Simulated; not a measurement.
# Phonons of ZrAlSi in the AlB2 type

Question: is the lattice of ZrAlSi in the AlB2 type stable, and if so, what are its coupling constant and resistivity?

Main program and level: unnamed code; DFT PBEsol, scalar-relativistic, plane waves, PAW; PAW set soft_1.

The structure was built from a prototype and need not be the compound's stable phase.

### Step 1. The starting structure

Symmetry: P-6m2, No. 187, hexagonal system. The conventional cell has a = 4.038 Å, b = 4.038 Å, c = 4.239 Å, α = 90.00°, β = 90.00°, γ = 120.00°. Nearest to Zr lie 6 Al at 3.15 Å and 6 Si at 3.15 Å. Nearest to Al lie 3 Si at 2.33 Å and 6 Zr at 3.15 Å. Nearest to Si lie 3 Al at 2.33 Å and 6 Zr at 3.15 Å. Farther neighbours are not listed.

### Step 2. Rough relaxation

The start is far from rest, so a relaxation with loose thresholds does the first part.

File input.yaml:

```yaml
crystal:
  lattice:
    - [4.03757, 0.0, 0.0]
    - [-2.01879, 3.49664, 0.0]
    - [0.0, 0.0, 4.23945]
  atoms:
    - { symbol: Zr, position: [0.0, 0.0, 0.0] }
    - { symbol: Al, position: [0.33333333, 0.66666667, 0.5] }
    - { symbol: Si, position: [0.66666667, 0.33333333, 0.5] }
kpoints:
  mp_grid: { grid: [6, 6, 6] }
hamiltonian:
  xc: pbesol
  pseudopotentials: { kind: paw, paw: { folder: soft_1 }, xc_functional: pbe }
scf:
  occupations: { method: gaussian, width: 0.1 }
output:
  forces: true
  stress: true
  eigenvalues: true
relax:
  adjacent_minimum: "off"
  f_tol: 0.05
  max_steps: 80
  cell: { stress_tol: 0.5 }
```

Run with:

```
$ dft run input.yaml --threads 4 --pin off --max-ram 12288MiB --backend cpu --events-out ev --progress --plain --runs-dir out
```

Numbers of over 12 decimals in the logs are rounded to 6 here.

Log:

```text
The last accepted step is kept in <dir> (removed where the run ends without a failure and the disk answers)
Engine: dft, aarch64-unknown-linux-gnu
Pseudopotentials: kind: paw
Pseudopotential: Zr, paw, valence charge 12, recommended cutoff 420 eV (normal), soft_1/Zr.paw
Pseudopotential: Al, paw, valence charge 3, recommended cutoff 420 eV (normal), soft_1/Al.paw
Pseudopotential: Si, paw, valence charge 4, recommended cutoff 420 eV (normal), soft_1/Si.paw
Functional definition: PBEsol
  exchange = pbesol_x
  correlation = pbesol_c
Crystal: 3 atoms, lattice volume = 59.852 Å³
Basis set: ecut = 420 eV, 1191 PW (Γ), exchange–correlation on 54×54×60 points (8 copies of the dense FFT grid, shifted against one another)
Bands: 14, of which v1, the nominal top of the filled ones, is band 10 counted from 1 (9 counted from 0)
Symmetry: 12 space group operations
Space group: P-6m2 (ITA 187), of the structure as read, at distance tolerance 3.9e-5 Å
k-points: 28 of 216 (time reversal used)
Non-local potential: Zr, projectors of the file, l = 0: 3, l = 1: 2, l = 2: 2, l = 3: 1
Non-local potential: Al, projectors of the file, l = 0: 2, l = 1: 2, l = 2: 1
Non-local potential: Si, projectors of the file, l = 0: 2, l = 1: 2, l = 2: 1
PAW form: soft (Blöchl's): semilocal exchange-correlation on the pseudo side does not see the compensation charge
PAW frozen core: Zr, regenerated for the run's functional, and the local potential with it (the file was generated under x = pbe(κ = 0.804, μ = 0.219515), c = pbe(β = 0.066725))
PAW frozen core: Al, regenerated for the run's functional, and the local potential with it (the file was generated under x = pbe(κ = 0.804, μ = 0.219515), c = pbe(β = 0.066725))
PAW frozen core: Si, regenerated for the run's functional, and the local potential with it (the file was generated under x = pbe(κ = 0.804, μ = 0.219515), c = pbe(β = 0.066725))
PAW one-centre angular grid: Zr, 590 points (default); XC on 64 Gauss nodes
PAW one-centre angular grid: Al, 110 points (default); XC on 64 Gauss nodes
PAW one-centre angular grid: Si, 110 points (default); XC on 64 Gauss nodes
Initial density: superposition of atomic densities (chi_scale 0.1, normalization cell, long waves kept (reshape's long-wave potential 0.00 eV rms))
Initial wavefunctions: pseudopotential atomic-orbital guess
Functional: x = pbesol(κ = 0.804, μ = 0.123457), c = pbesol(β = 0.046)
SCF iter   1: F=—  HF=-5275.381626 eV  |F-HF|=—  |Δ(HF+E_count)|=         —  Δρ=2.84e-2  dr2=7.67e-1  ethr=3.10e-3  ⟨swp⟩=5.6  Hψ=2323  notcnv=0
preconditioner: auto → none  [metal: Δε(μ)=0.079 eV  Ē_g=6.195 eV  σ=0.100 eV  W_gap=0.42  n_scr=8 (ndim 8)  ℏωp=15.9 eV  f_vac=0.000  D(μ)=2.87/eV (n_scr^D=20)  sad-step TF]
SCF iter   2: F=—  HF=-5275.251305 eV  |F-HF|=—  |Δ(HF+E_count)|=   1.30e-1  Δρ=1.84e-2  dr2=3.37e-1  ethr=3.10e-3  ⟨swp⟩=1.2  Hψ=622  notcnv=0
SCF iter   3: F=—  HF=-5275.161612 eV  |F-HF|=—  |Δ(HF+E_count)|=   8.97e-2  Δρ=1.16e-3  dr2=1.26e-3  ethr=1.77e-3  ⟨swp⟩=2.1  Hψ=586  notcnv=0  defer=2
SCF iter   4: F=—  HF=-5275.161097 eV  |F-HF|=—  |Δ(HF+E_count)|=   5.15e-4  Δρ=3.70e-4  dr2=1.73e-4  ethr=6.64e-6  ⟨swp⟩=2.0  Hψ=676  notcnv=0  defer=4
SCF iter   5: F=—  HF=-5275.161043 eV  |F-HF|=—  |Δ(HF+E_count)|=   5.43e-5  Δρ=6.80e-5  dr2=2.49e-6  ethr=9.08e-7  ⟨swp⟩=2.0  Hψ=535  notcnv=0  defer=4
SCF iter   6: F=—  HF=-5275.161042 eV  |F-HF|=—  |Δ(HF+E_count)|=   1.29e-6  Δρ=1.70e-5  dr2=3.02e-7  ethr=1.31e-8  ⟨swp⟩=2.0  Hψ=626  notcnv=0  defer=4
SCF iter   7: F=-5275.161042 eV  HF=-5275.161042 eV  |F-HF|=9.06e-10  |Δ(HF+E_count)|=   5.28e-8  Δρ=3.65e-6  dr2=5.47e-9  ethr=5.26e-10  ⟨swp⟩=5.3  Hψ=1663  notcnv=0
SCF 1 converged in 7 iterations: F = -5275.161042 eV  dr2 = 5.47e-9
  greatest PAW one-centre occupation: 0.994 electrons in one spin orbital (limit 2), on the Zr atom at site 0 (counted from 0), in its partial waves of l = 0
relax step   1: F+E_penalty+E_count = -5275.16104172 eV  Δ(F+E_penalty+E_count) = +0.000e0 eV  max|allowed force component| = 2.043e-17 eV/Å  Δτ_max = 0.0000 Å  P = -8.945 GPa  Ω = 59.852 Å³  (7 SCF iters, dr2 threshold 1.00e-7 eV, accepted)
Crystal: 3 atoms, lattice volume = 56.673 Å³
Basis set: ecut = 420 eV, 1117 PW (Γ), exchange–correlation on 54×54×60 points (8 copies of the dense FFT grid, shifted against one another)
Initial density: handed on by an earlier stage of this run
Initial wavefunctions: those handed on with the density
iter 1 solved again at ethr=3.19e-5 eV; its pass at ethr=3.10e-3 eV (dr2=6.06e-3 eV) is discarded
SCF iter   1: F=—  HF=-5275.524790 eV  |F-HF|=—  |Δ(HF+E_count)|=         —  Δρ=2.54e-3  dr2=6.34e-3  ethr=3.19e-5  ⟨swp⟩=2.1  Hψ=2814  notcnv=0
preconditioner: auto → none  [metal: Δε(μ)=0.056 eV  Ē_g=6.217 eV  σ=0.100 eV  W_gap=0.29  n_scr=8 (ndim 8)  ℏωp=16.4 eV  f_vac=0.000  D(μ)=2.90/eV (n_scr^D=20)]
SCF iter   2: F=—  HF=-5275.522694 eV  |F-HF|=—  |Δ(HF+E_count)|=   2.10e-3  Δρ=8.73e-4  dr2=5.09e-4  ethr=3.19e-5  ⟨swp⟩=2.5  Hψ=530  notcnv=0
SCF iter   3: F=—  HF=-5275.522540 eV  |F-HF|=—  |Δ(HF+E_count)|=   1.54e-4  Δρ=1.87e-4  dr2=1.36e-5  ethr=2.68e-6  ⟨swp⟩=2.2  Hψ=535  notcnv=0
SCF iter   4: F=—  HF=-5275.522540 eV  |F-HF|=—  |Δ(HF+E_count)|=   6.40e-7  Δρ=4.99e-5  dr2=8.89e-7  ethr=7.18e-8  ⟨swp⟩=2.4  Hψ=625  notcnv=0
iter 5 did not close the SCF: its close was put off for the readings that it lacked (scf_convergence_deferred on its scf_iter line)
SCF iter   5: F=-5275.522540 eV  HF=-5275.522540 eV  |F-HF|=3.08e-10  |Δ(HF+E_count)|=   3.10e-8  Δρ=3.84e-6  dr2=4.55e-9  ethr=4.68e-9  ⟨swp⟩=2.1  Hψ=637  notcnv=0
SCF iter   6: F=-5275.522540 eV  HF=-5275.522540 eV  |F-HF|=1.23e-10  |Δ(HF+E_count)|=  8.12e-10  Δρ=6.50e-7  dr2=2.47e-10  ethr=2.40e-11  ⟨swp⟩=1.6  Hψ=1202  notcnv=0
SCF 2 converged in 6 iterations: F = -5275.522540 eV  dr2 = 2.47e-10
  greatest PAW one-centre occupation: 0.995 electrons in one spin orbital (limit 2), on the Zr atom at site 0 (counted from 0), in its partial waves of l = 0
relax step   2: F+E_penalty+E_count = -5275.52253974 eV  Δ(F+E_penalty+E_count) = -3.615e-1 eV  max|allowed force component| = 3.469e-17 eV/Å  Δτ_max = 0.0000 Å  P = -6.282 GPa  Ω = 56.673 Å³  energy of the carried Pulay correction = +2.152e-4 eV  (6 SCF iters, dr2 threshold 3.00e-7 eV, accepted)
Crystal: 3 atoms, lattice volume = 53.851 Å³
Basis set: ecut = 420 eV, 1057 PW (Γ), exchange–correlation on 54×54×60 points (8 copies of the dense FFT grid, shifted against one another)
iter 1 solved again at ethr=7.10e-5 eV; its pass at ethr=3.10e-3 eV (dr2=1.35e-2 eV) is discarded
[...]
SCF iter   4: F=—  HF=-5275.791779 eV  |F-HF|=—  |Δ(HF+E_count)|=   2.44e-6  Δρ=3.83e-5  dr2=6.17e-7  ethr=6.91e-8  ⟨swp⟩=2.5  Hψ=577  notcnv=0
iter 5 did not close the SCF: its close was put off for the readings that it lacked (scf_convergence_deferred on its scf_iter line)
SCF iter   5: F=-5275.791779 eV  HF=-5275.791779 eV  |F-HF|=5.27e-9  |Δ(HF+E_count)|=   1.82e-8  Δρ=5.76e-6  dr2=1.38e-8  ethr=3.25e-9  ⟨swp⟩=2.3  Hψ=533  notcnv=0
SCF iter   6: F=-5275.791779 eV  HF=-5275.791779 eV  |F-HF|=2.22e-10  |Δ(HF+E_count)|=  2.08e-10  Δρ=1.19e-6  dr2=5.76e-10  ethr=7.26e-11  ⟨swp⟩=1.9  Hψ=1233  notcnv=0
SCF 3 converged in 6 iterations: F = -5275.791779 eV  dr2 = 5.76e-10
relax step   3: F+E_penalty+E_count = -5275.79177897 eV  Δ(F+E_penalty+E_count) = -2.692e-1 eV  max|allowed force component| = 2.968e-17 eV/Å  Δτ_max = 0.0000 Å  P = -3.349 GPa  Ω = 53.851 Å³  energy of the carried Pulay correction = +4.172e-4 eV  (6 SCF iters, dr2 threshold 3.00e-7 eV, accepted)
[...]
relax step   4: F+E_penalty+E_count = -5275.93160807 eV  Δ(F+E_penalty+E_count) = -1.398e-1 eV  max|allowed force component| = 2.737e-17 eV/Å  Δτ_max = 0.0000 Å  P = -0.033 GPa  Ω = 51.446 Å³  energy of the carried Pulay correction = +5.991e-4 eV  (6 SCF iters, dr2 threshold 3.00e-7 eV, accepted)
[...]
relax step   5: F+E_penalty+E_count = -5275.95746804 eV  Δ(F+E_penalty+E_count) = -2.586e-2 eV  max|allowed force component| = 3.277e-18 eV/Å  Δτ_max = 0.0000 Å  P = +0.951 GPa  Ω = 50.768 Å³  energy of the carried Pulay correction = +6.544e-4 eV  (6 SCF iters, dr2 threshold 3.00e-7 eV, accepted)
[...]
relax step   6: F+E_penalty+E_count = -5275.94320526 eV  Δ(F+E_penalty+E_count) = +1.426e-2 eV  max|allowed force component| = 5.493e-18 eV/Å  Δτ_max = 0.0000 Å  P = -1.047 GPa  Ω = 50.966 Å³  energy of the carried Pulay correction = +6.514e-4 eV  (6 SCF iters, dr2 threshold 3.00e-7 eV, rejected (line search))
[...]
relax step   7: F+E_penalty+E_count = -5275.96637612 eV  Δ(F+E_penalty+E_count) = -8.908e-3 eV  max|allowed force component| = 4.337e-18 eV/Å  Δτ_max = 0.0000 Å  P = -0.120 GPa  Ω = 50.980 Å³  energy of the carried Pulay correction = +6.430e-4 eV  (6 SCF iters, accepted)
Basis set: ecut = 420 eV, 983 PW (Γ), exchange–correlation on 60×60×48 points (8 copies of the dense FFT grid, shifted against one another)
Initial wavefunctions: pseudopotential atomic-orbital guess (no wavefunctions were taken with the density)
iter 1 solved again at ethr=3.31e-8 eV; its pass at ethr=3.10e-3 eV (dr2=6.30e-6 eV) is discarded
SCF iter   1: F=—  HF=-5275.966140 eV  |F-HF|=—  |Δ(HF+E_count)|=         —  Δρ=5.00e-5  dr2=1.02e-7  ethr=3.31e-8  ⟨swp⟩=3.0  Hψ=3581  notcnv=0
preconditioner: auto → none  [metal: Δε(μ)=0.068 eV  Ē_g=6.658 eV  σ=0.100 eV  W_gap=0.37  n_scr=8 (ndim 8)  ℏωp=17.2 eV  f_vac=0.000  D(μ)=2.40/eV (n_scr^D=20)]
SCF iter   2: F=—  HF=-5275.966136 eV  |F-HF|=—  |Δ(HF+E_count)|=   4.70e-6  Δρ=2.53e-5  dr2=2.64e-8  ethr=5.38e-10  ⟨swp⟩=2.8  Hψ=628  notcnv=0
iter 3 did not close the SCF: its close was put off for the readings that it lacked (scf_convergence_deferred on its scf_iter line)
SCF iter   3: F=-5275.966136 eV  HF=-5275.966136 eV  |F-HF|=2.64e-11  |Δ(HF+E_count)|=   8.22e-8  Δρ=5.57e-7  dr2=9.44e-11  ethr=1.39e-10  ⟨swp⟩=2.6  Hψ=629  notcnv=0
iter 4 did not close the SCF: its close was put off for the readings that it lacked (scf_convergence_deferred on its scf_iter line)
SCF iter   4: F=-5275.966136 eV  HF=-5275.966136 eV  |F-HF|=1.82e-12  |Δ(HF+E_count)|=  1.46e-11  Δρ=1.94e-7  dr2=8.20e-12  ethr=1.00e-12  ⟨swp⟩=1.9  Hψ=510  notcnv=0
iter 5 did not close the SCF: its close was put off for the readings that it lacked (scf_convergence_deferred on its scf_iter line)
SCF iter   5: F=-5275.966136 eV  HF=-5275.966136 eV  |F-HF|=0.00e0  |Δ(HF+E_count)|=  3.64e-12  Δρ=4.08e-8  dr2=1.13e-12  ethr=1.00e-12  ⟨swp⟩=1.0  Hψ=392  notcnv=0
iter 6 did not close the SCF: its close was put off for the readings that it lacked (scf_convergence_deferred on its scf_iter line)
SCF iter   6: F=-5275.966136 eV  HF=-5275.966136 eV  |F-HF|=0.00e0  |Δ(HF+E_count)|=  1.82e-12  Δρ=7.16e-9  dr2=2.32e-14  ethr=1.00e-12  ⟨swp⟩=1.0  Hψ=392  notcnv=0
SCF iter   7: F=-5275.966136 eV  HF=-5275.966136 eV  |F-HF|=0.00e0  |Δ(HF+E_count)|=    0.00e0  Δρ=1.86e-9  dr2=1.26e-15  ethr=1.00e-12  ⟨swp⟩=1.0  Hψ=896  notcnv=0
SCF 8 converged in 7 iterations: F = -5275.966136 eV  dr2 = 1.26e-15
relax step   8: F+E_penalty+E_count = -5275.96613576 eV  Δ(F+E_penalty+E_count) = +2.404e-4 eV  max|allowed force component| = 4.626e-18 eV/Å  Δτ_max = 0.0000 Å  P = -0.122 GPa  Ω = 50.980 Å³  stress off target by 1.76e-1 GPa  SCF on the basis re-selected at this cell (its energy is not comparable with the rows above)  (7 SCF iters)
basis re-selected at this cell: Δ(F+E_penalty+E_count) = +2.404e-4 eV, ΔP = -0.002 GPa vs the last step (what re-selecting the basis moved, of the pressure what is left beyond the Pulay correction that the steps carried, after the strain that the cell walked since its last selection, with what the two solves' SCF thresholds leave and, on support functions, any second-order correction that the steps lacked; it is no measure of the basis error at this ecutwfc). The dense FFT grid was sized anew with the basis: this SCF ran on 30×30×24 points, the steps before it on 27×27×30, so part of this shift can come from that change (see relax.cell in the input reference). [rest of the remark cut]
SCF converged after 7 iterations
Free energy (F): -5275.966136 eV
Harris-Foulkes:  -5275.966136 eV  (|F-HF|=0.00e0)
Internal energy: -5275.954134 eV  (E = F + TS)
E sigma→0 (E₀):  -5275.960135 eV
Entropy (-TS):   -0.012002 eV (-4.001 meV/atom)
Fermi energy:    12.401515 eV
--- Per-component energies (eV) ---
  E_band       = -78.928082
  E_kinetic    = 383.873001
  E_local      = -735.962685  (includes V_loc(G=0)·N_el)
  E_nonlocal   = 109.922921
  E_hartree    = 263.412035
  E_xc         = -249.319565
  E_vxc        = -262.599493  (∫ρ·V_xc dr)
  E_paw        = -3864.906826  (= ΣΔE_a)
  E_vpaw       = -100.985907  (= ΣTr[D̂ρ^β])
  E_aug_tail   = 0.000011  (compensation charges beyond the density's cutoff)
  E_ewald      = -1183.189446
  E_core_change = 0.216421  (= ΣΔE_core)
  E_smearing   = -0.012002  (= −TS)
  E_closure    = 0.000000  (closes the sum)
  Σ components = -5275.966136   (vs F -5275.966136, Δ=0.00e0)
--- Forces (eV/Å), atoms counted from 1 ---
  atom   1  Zr     0.00000000    -0.00000000     0.00000000
  atom   2  Al    -0.00000000     0.00000000     0.00000000
  atom   3  Si    -0.00000000     0.00000000     0.00000000
  max |Σ_I F_I| component: 1.04e-17 eV/Å
--- Stress (GPa, compression-positive) ---
       -0.094992       0.000000      -0.000000
        0.000000      -0.094992      -0.000000
       -0.000000      -0.000000      -0.176141
  P = ⅓ Tr σ = -0.1220 GPa (-1.220 kbar)
--- Band table (eV; the first three rows and the last of 28) ---
  k-point 0: bands = [... 6 lower, 8.6201, 10.1019, 11.9402, 12.2454, 13.4535, 13.4535, 13.7673, 13.7673]
  k-point 1: bands = [... 6 lower, 8.8934, 9.0833, 11.7653, 11.7653, 12.1238, 12.7085, 15.1123, 15.1123]
  k-point 2: bands = [... 6 lower, 9.6163, 9.6163, 10.6909, 10.6909, 13.1806, 13.1806, 13.2853, 14.1541]
  k-point 27: bands = [... 6 lower, 8.2377, 8.4227, 9.3872, 12.6031, 13.9848, 15.0085, 15.0627, 15.1006]
--- Relaxed structure (7 steps of the walk, 6 accepted, 1 SCFs on fresh bases) ---
  F+E_penalty+E_count = -5275.96613576 eV   max|allowed force component| = 4.626e-18 eV/Å   (the final SCF, on the basis selected at the relaxed cell)
  cell:  # Å, volume = 50.9805 Å³
    - [4.113216, 2.940835747337208e-6, 0.0]
    - [-2.056611, 3.562149, 0.0]
    - [0.0, 0.0, 3.479444]
  atoms:
    - { symbol: Zr, position: [0, 0, 0.0] }
    - { symbol: Al, position: [0.333333, 0.666667, 0.500000] }
    - { symbol: Si, position: [0.666667, 0.333333, 0.500000] }
```

Run time: 5 s. Hardware: 4 threads of Arm Neoverse V2, shared host; peak memory 0.35 GiB; 17 s of CPU time.

Relaxation path:

| step | energy less that of the first step (eV) | largest force component (eV/Å) | pressure (GPa) | volume (Å³) |
| --- | --- | --- | --- | --- |
| 1 | 0.0000 | 0.0000 | -8.94 | 59.85 |
| 2 | -0.3615 | 0.0000 | -6.28 | 56.67 |
| 3 | -0.6307 | 0.0000 | -3.35 | 53.85 |
| 4 | -0.7706 | 0.0000 | -0.03 | 51.45 |
| 5 | -0.7964 | 0.0000 | 0.95 | 50.77 |
| 6 | -0.7822 | 0.0000 | -1.05 | 50.97 |
| 7 | -0.8053 | 0.0000 | -0.12 | 50.98 |
| 8* | -0.8051 | 0.0000 | -0.12 | 50.98 |

Relaxation steps marked * repeat the geometry before them on a plane-wave basis chosen anew for their cell, so energy and pressure can jump there. Relaxation step 6 was tried and not accepted.

Forces are held to the 12 operations that the run works with; a distortion that breaks them can't arise in this run.

| cell as run | before | after | change |
| --- | --- | --- | --- |
| a (Å) | 4.038 | 4.113 | +1.9 % |
| b (Å) | 4.038 | 4.113 | +1.9 % |
| c (Å) | 4.239 | 3.479 | -17.9 % |
| volume (Å³/atom) | 19.95 | 16.99 | -14.8 % |

Final coordinates:

```cif
data_structure
_symmetry_space_group_name_H-M 'P 1'
_symmetry_Int_Tables_number 1
_cell_length_a 4.1132
_cell_length_b 4.1132
_cell_length_c 3.4794
_cell_angle_alpha 90.000
_cell_angle_beta 90.000
_cell_angle_gamma 120.000
_cell_volume 50.98
loop_
_atom_site_label
_atom_site_type_symbol
_atom_site_fract_x
_atom_site_fract_y
_atom_site_fract_z
_atom_site_occupancy
Zr1 Zr 0.00000 0.00000 0.00000 1
Al2 Al 0.33333 0.66667 0.50000 1
Si3 Si 0.66667 0.33333 0.50000 1
```

This step gave:

* pressure: -0.1220 GPa
* volume per atom: 16.99 Å³/atom
* metallic on mesh: yes
* gap on the k-mesh: 0 eV

The largest force is now zero by symmetry and the largest stress component 0.18 GPa.

### Step 3. Relaxation

The structure is brought to rest under this functional.

input.yaml, the sections that differ from step 2:

```yaml
crystal:
  lattice:
    - [4.1132164979, 2.9408e-06, 0.0]
    - [-2.0566107958, 3.562148508, 0.0]
    - [0.0, 0.0, 3.4794444398]
  atoms:
    - { symbol: Zr, position: [0.0, 0.0, 0.0] }
    - { symbol: Al, position: [0.3333333333, 0.6666666667, 0.5] }
    - { symbol: Si, position: [0.6666666667, 0.3333333333, 0.5] }
kpoints:
  mp_grid: { grid: [9, 9, 8] }
relax:
  adjacent_minimum: "off"
  f_tol: 0.005
  max_steps: 80
  cell: { stress_tol: 0.05 }
# hamiltonian, scf, output: as in step 2
```

Log:

```text
[the first part of the log is left out]
  E_paw        = -3864.974068  (= ΣΔE_a)
  E_vpaw       = -101.060039  (= ΣTr[D̂ρ^β])
  E_aug_tail   = 0.000011  (compensation charges beyond the density's cutoff)
  E_ewald      = -1185.065979
  E_core_change = 0.216421  (= ΣΔE_core)
  E_smearing   = -0.010819  (= −TS)
  E_closure    = 0.000000  (closes the sum)
  Σ components = -5275.961444   (vs F -5275.961444, Δ=0.00e0)
[...]
--- Stress (GPa, compression-positive) ---
       -0.006775      -0.000000       0.000000
       -0.000000      -0.006775       0.000000
        0.000000       0.000000      -0.003253
  P = ⅓ Tr σ = -0.0056 GPa (-0.056 kbar)
--- Band table (eV; the first three rows and the last of 60) ---
[...]
--- Relaxed structure (4 steps of the walk, 4 accepted, 1 SCFs on fresh bases) ---
[...]
cell:  # Å, volume = 50.7495 Å³
    - [4.103135, 2.9336169034262373e-6, 1.5862972469609998e-19]
    - [-2.051570, 3.553418, 0]
    - [1.341877612973344e-19, 0, 3.480720]
  atoms:
    - { symbol: Zr, position: [0, 0, 0] }
    - { symbol: Al, position: [0.333333, 0.666667, 0.5] }
    - { symbol: Si, position: [0.666667, 0.333333, 0.5] }
```

Wall time 5 s (4 threads); peak memory 0.39 GiB.

Step by step:

| step | energy less that of the first step (eV) | largest force component (eV/Å) | pressure (GPa) | volume (Å³) |
| --- | --- | --- | --- | --- |
| 1 | 0.0000 | 0.0000 | -0.63 | 50.98 |
| 2 | -0.0004 | 0.0000 | 0.22 | 50.61 |
| 3 | -0.0006 | 0.0000 | -0.01 | 50.74 |
| 4 | -0.0006 | 0.0000 | -0.01 | 50.75 |
| 5 | -0.0006 | 0.0000 | -0.01 | 50.75 |

The log counts 1 steps on a newly chosen plane-wave basis, not all of them marked here; energy and pressure can jump at such steps.

| conventional cell, symmetrised | before | after | change |
| --- | --- | --- | --- |
| a (Å) | 4.113 | 4.103 | -0.2 % |
| b (Å) | 4.113 | 4.103 | -0.2 % |
| c (Å) | 3.479 | 3.481 | +0.0 % |
| volume (Å³/atom) | 16.99 | 16.92 | -0.5 % |

The relaxed structure:

```cif
data_structure
_symmetry_space_group_name_H-M 'P 1'
_symmetry_Int_Tables_number 1
_cell_length_a 4.1031
_cell_length_b 4.1031
_cell_length_c 3.4807
_cell_angle_alpha 90.000
_cell_angle_beta 90.000
_cell_angle_gamma 120.000
_cell_volume 50.75
loop_
_atom_site_label
_atom_site_type_symbol
_atom_site_fract_x
_atom_site_fract_y
_atom_site_fract_z
_atom_site_occupancy
Zr1 Zr 0.00000 0.00000 0.00000 1
Al2 Al 0.33333 0.66667 0.50000 1
Si3 Si 0.66667 0.33333 0.50000 1
```

Numbers from this step:

- pressure: -0.005601 GPa
- volume per atom: 16.92 Å³/atom

The largest force is now zero by symmetry and the largest stress component 0.0068 GPa.

[end of part 1 of 3]

[Logs are printed without paths, hosts, clocks, repeated set-up lines and the standing remarks that a program may print on its own settings, such as how far it seeks lower states.]

[Hosts, paths, dates, database ids (printed as entryN), source tags and the programs' standing remarks are cut or masked in the printed files.]
